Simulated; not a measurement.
System: Al wire along [100], 5 atoms a period.

The cell holds 5 atoms: 5 Al. Its edges and angles: a = 10.840 Å, b = 10.840 Å, c = 3.750 Å, α = 90.0°, β = 90.0°, γ = 90.0°. Vacuum lies along a and b. The structure's axis is c.

```
Al
1.0
    10.84000    0.00000    0.00000
     0.00000   10.84000    0.00000
     0.00000    0.00000    3.74968
Al
5
Cartesian
  5.4200 5.4200 0.0000
  3.4727 5.4200 1.8748
  5.4200 3.4727 1.8748
  5.4200 7.3673 1.8748
  7.3673 5.4200 1.8748
```

Computed with an electronic-structure code: DFT PBE, plane waves, PAW; channels and complex bands of a perfect wire. Run with cutoff 420 eV, 1×1×22 k-mesh, smearing width 0.05 eV.

Question: What does the calculation give for the electronic bands?

The cell holds 15 valence electrons, an odd number, so without spin polarisation at least one band is left partly filled and the system must be a metal. Of the bands kept, 3 cross the Fermi level on this path.

Electronic bands along the path, in eV, zero at the Fermi level:

| point | band 4 | band 5 | band 6 | band 7 | band 8 | band 9 | band 10 | band 11 |
| --- | --- | --- | --- | --- | --- | --- | --- | --- |
| Γ | -2.43 | -1.81 | -1.05 | 0.38 | 0.49 | 0.49 | 2.32 | 2.32 |
| halfway | -2.93 | -1.85 | -1.26 | -0.56 | 0.43 | 0.43 | 1.05 | 1.05 |
| Z | -3.61 | -1.81 | -1.81 | -0.75 | -0.38 | 0.20 | 1.17 | 1.84 |

The run (SCF, transmission, bands and DOS, PBE, Al, 5 atoms, k-mesh 1×1×22, cutoff 420 eV) took 48 s on 8 threads of Arm Neoverse V2, shared host.

[Logs are printed without paths, hosts, clocks, repeated set-up lines and the standing remarks that a program may print on its own settings, such as how far it seeks lower states.]

[Hosts, paths, dates, database ids (printed as entryN), source tags and the programs' standing remarks are cut or masked in the printed files.]
